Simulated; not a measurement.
Records of electronic-structure calculations.

```
2H-CrTe2 bilayer (AA) in a perpendicular field
1.0
     3.46745    0.00000    0.00000
    -1.73372    3.00290    0.00000
     0.00000    0.00000   29.01790
Te Cr
4 2
Direct
  0.33333 0.66667 0.31015
  0.33333 0.66667 0.42652
  0.33333 0.66667 0.57348
  0.33333 0.66667 0.68985
  0.00000 0.00000 0.36832
  0.00000 0.00000 0.63168
# method: plane-wave DFT, r2SCAN-D4, built-in PAW (and 1 further level or step)
# program: unnamed code
# settings of one run: cutoff 500 eV, 18×18×1 k-mesh, smearing width 0.02585 eV, 2 layers, stack 2H-CrTe2 bilayer (AA), PAW set soft 2
# cost: 9 runs, 17 min in all on 4 threads of Arm Neoverse V1, shared host (the runs of this entry)
# notes: The program’s warnings: xc potential rough in thin density. Semilocal functionals give gaps that are too small, and excitons are not included. The main runs have no spin polarisation; a magnetic state could lie lower and would change these results. Spin-orbit coupling is left out, which matters for the bands of elements this heavy.
# gap without field: 0.565 eV
# ionisation energy, upper face: 4.95 eV
# electron affinity, upper face: 4.38 eV
# equivalent conductor thickness, atoms held: 12.4 Å
```

[Logs are printed without paths, hosts, clocks, repeated set-up lines and the standing remarks that a program may print on its own settings, such as how far it seeks lower states.]

[Hosts, paths, dates, database ids (printed as entryN), source tags and the programs' standing remarks are cut or masked in the printed files.]

[Maps of the electrostatic potential energy from the program leave out the sawtooth potential of an applied field or a dipole correction, so their vacuum need not be flat; planar profiles and work functions include it.]
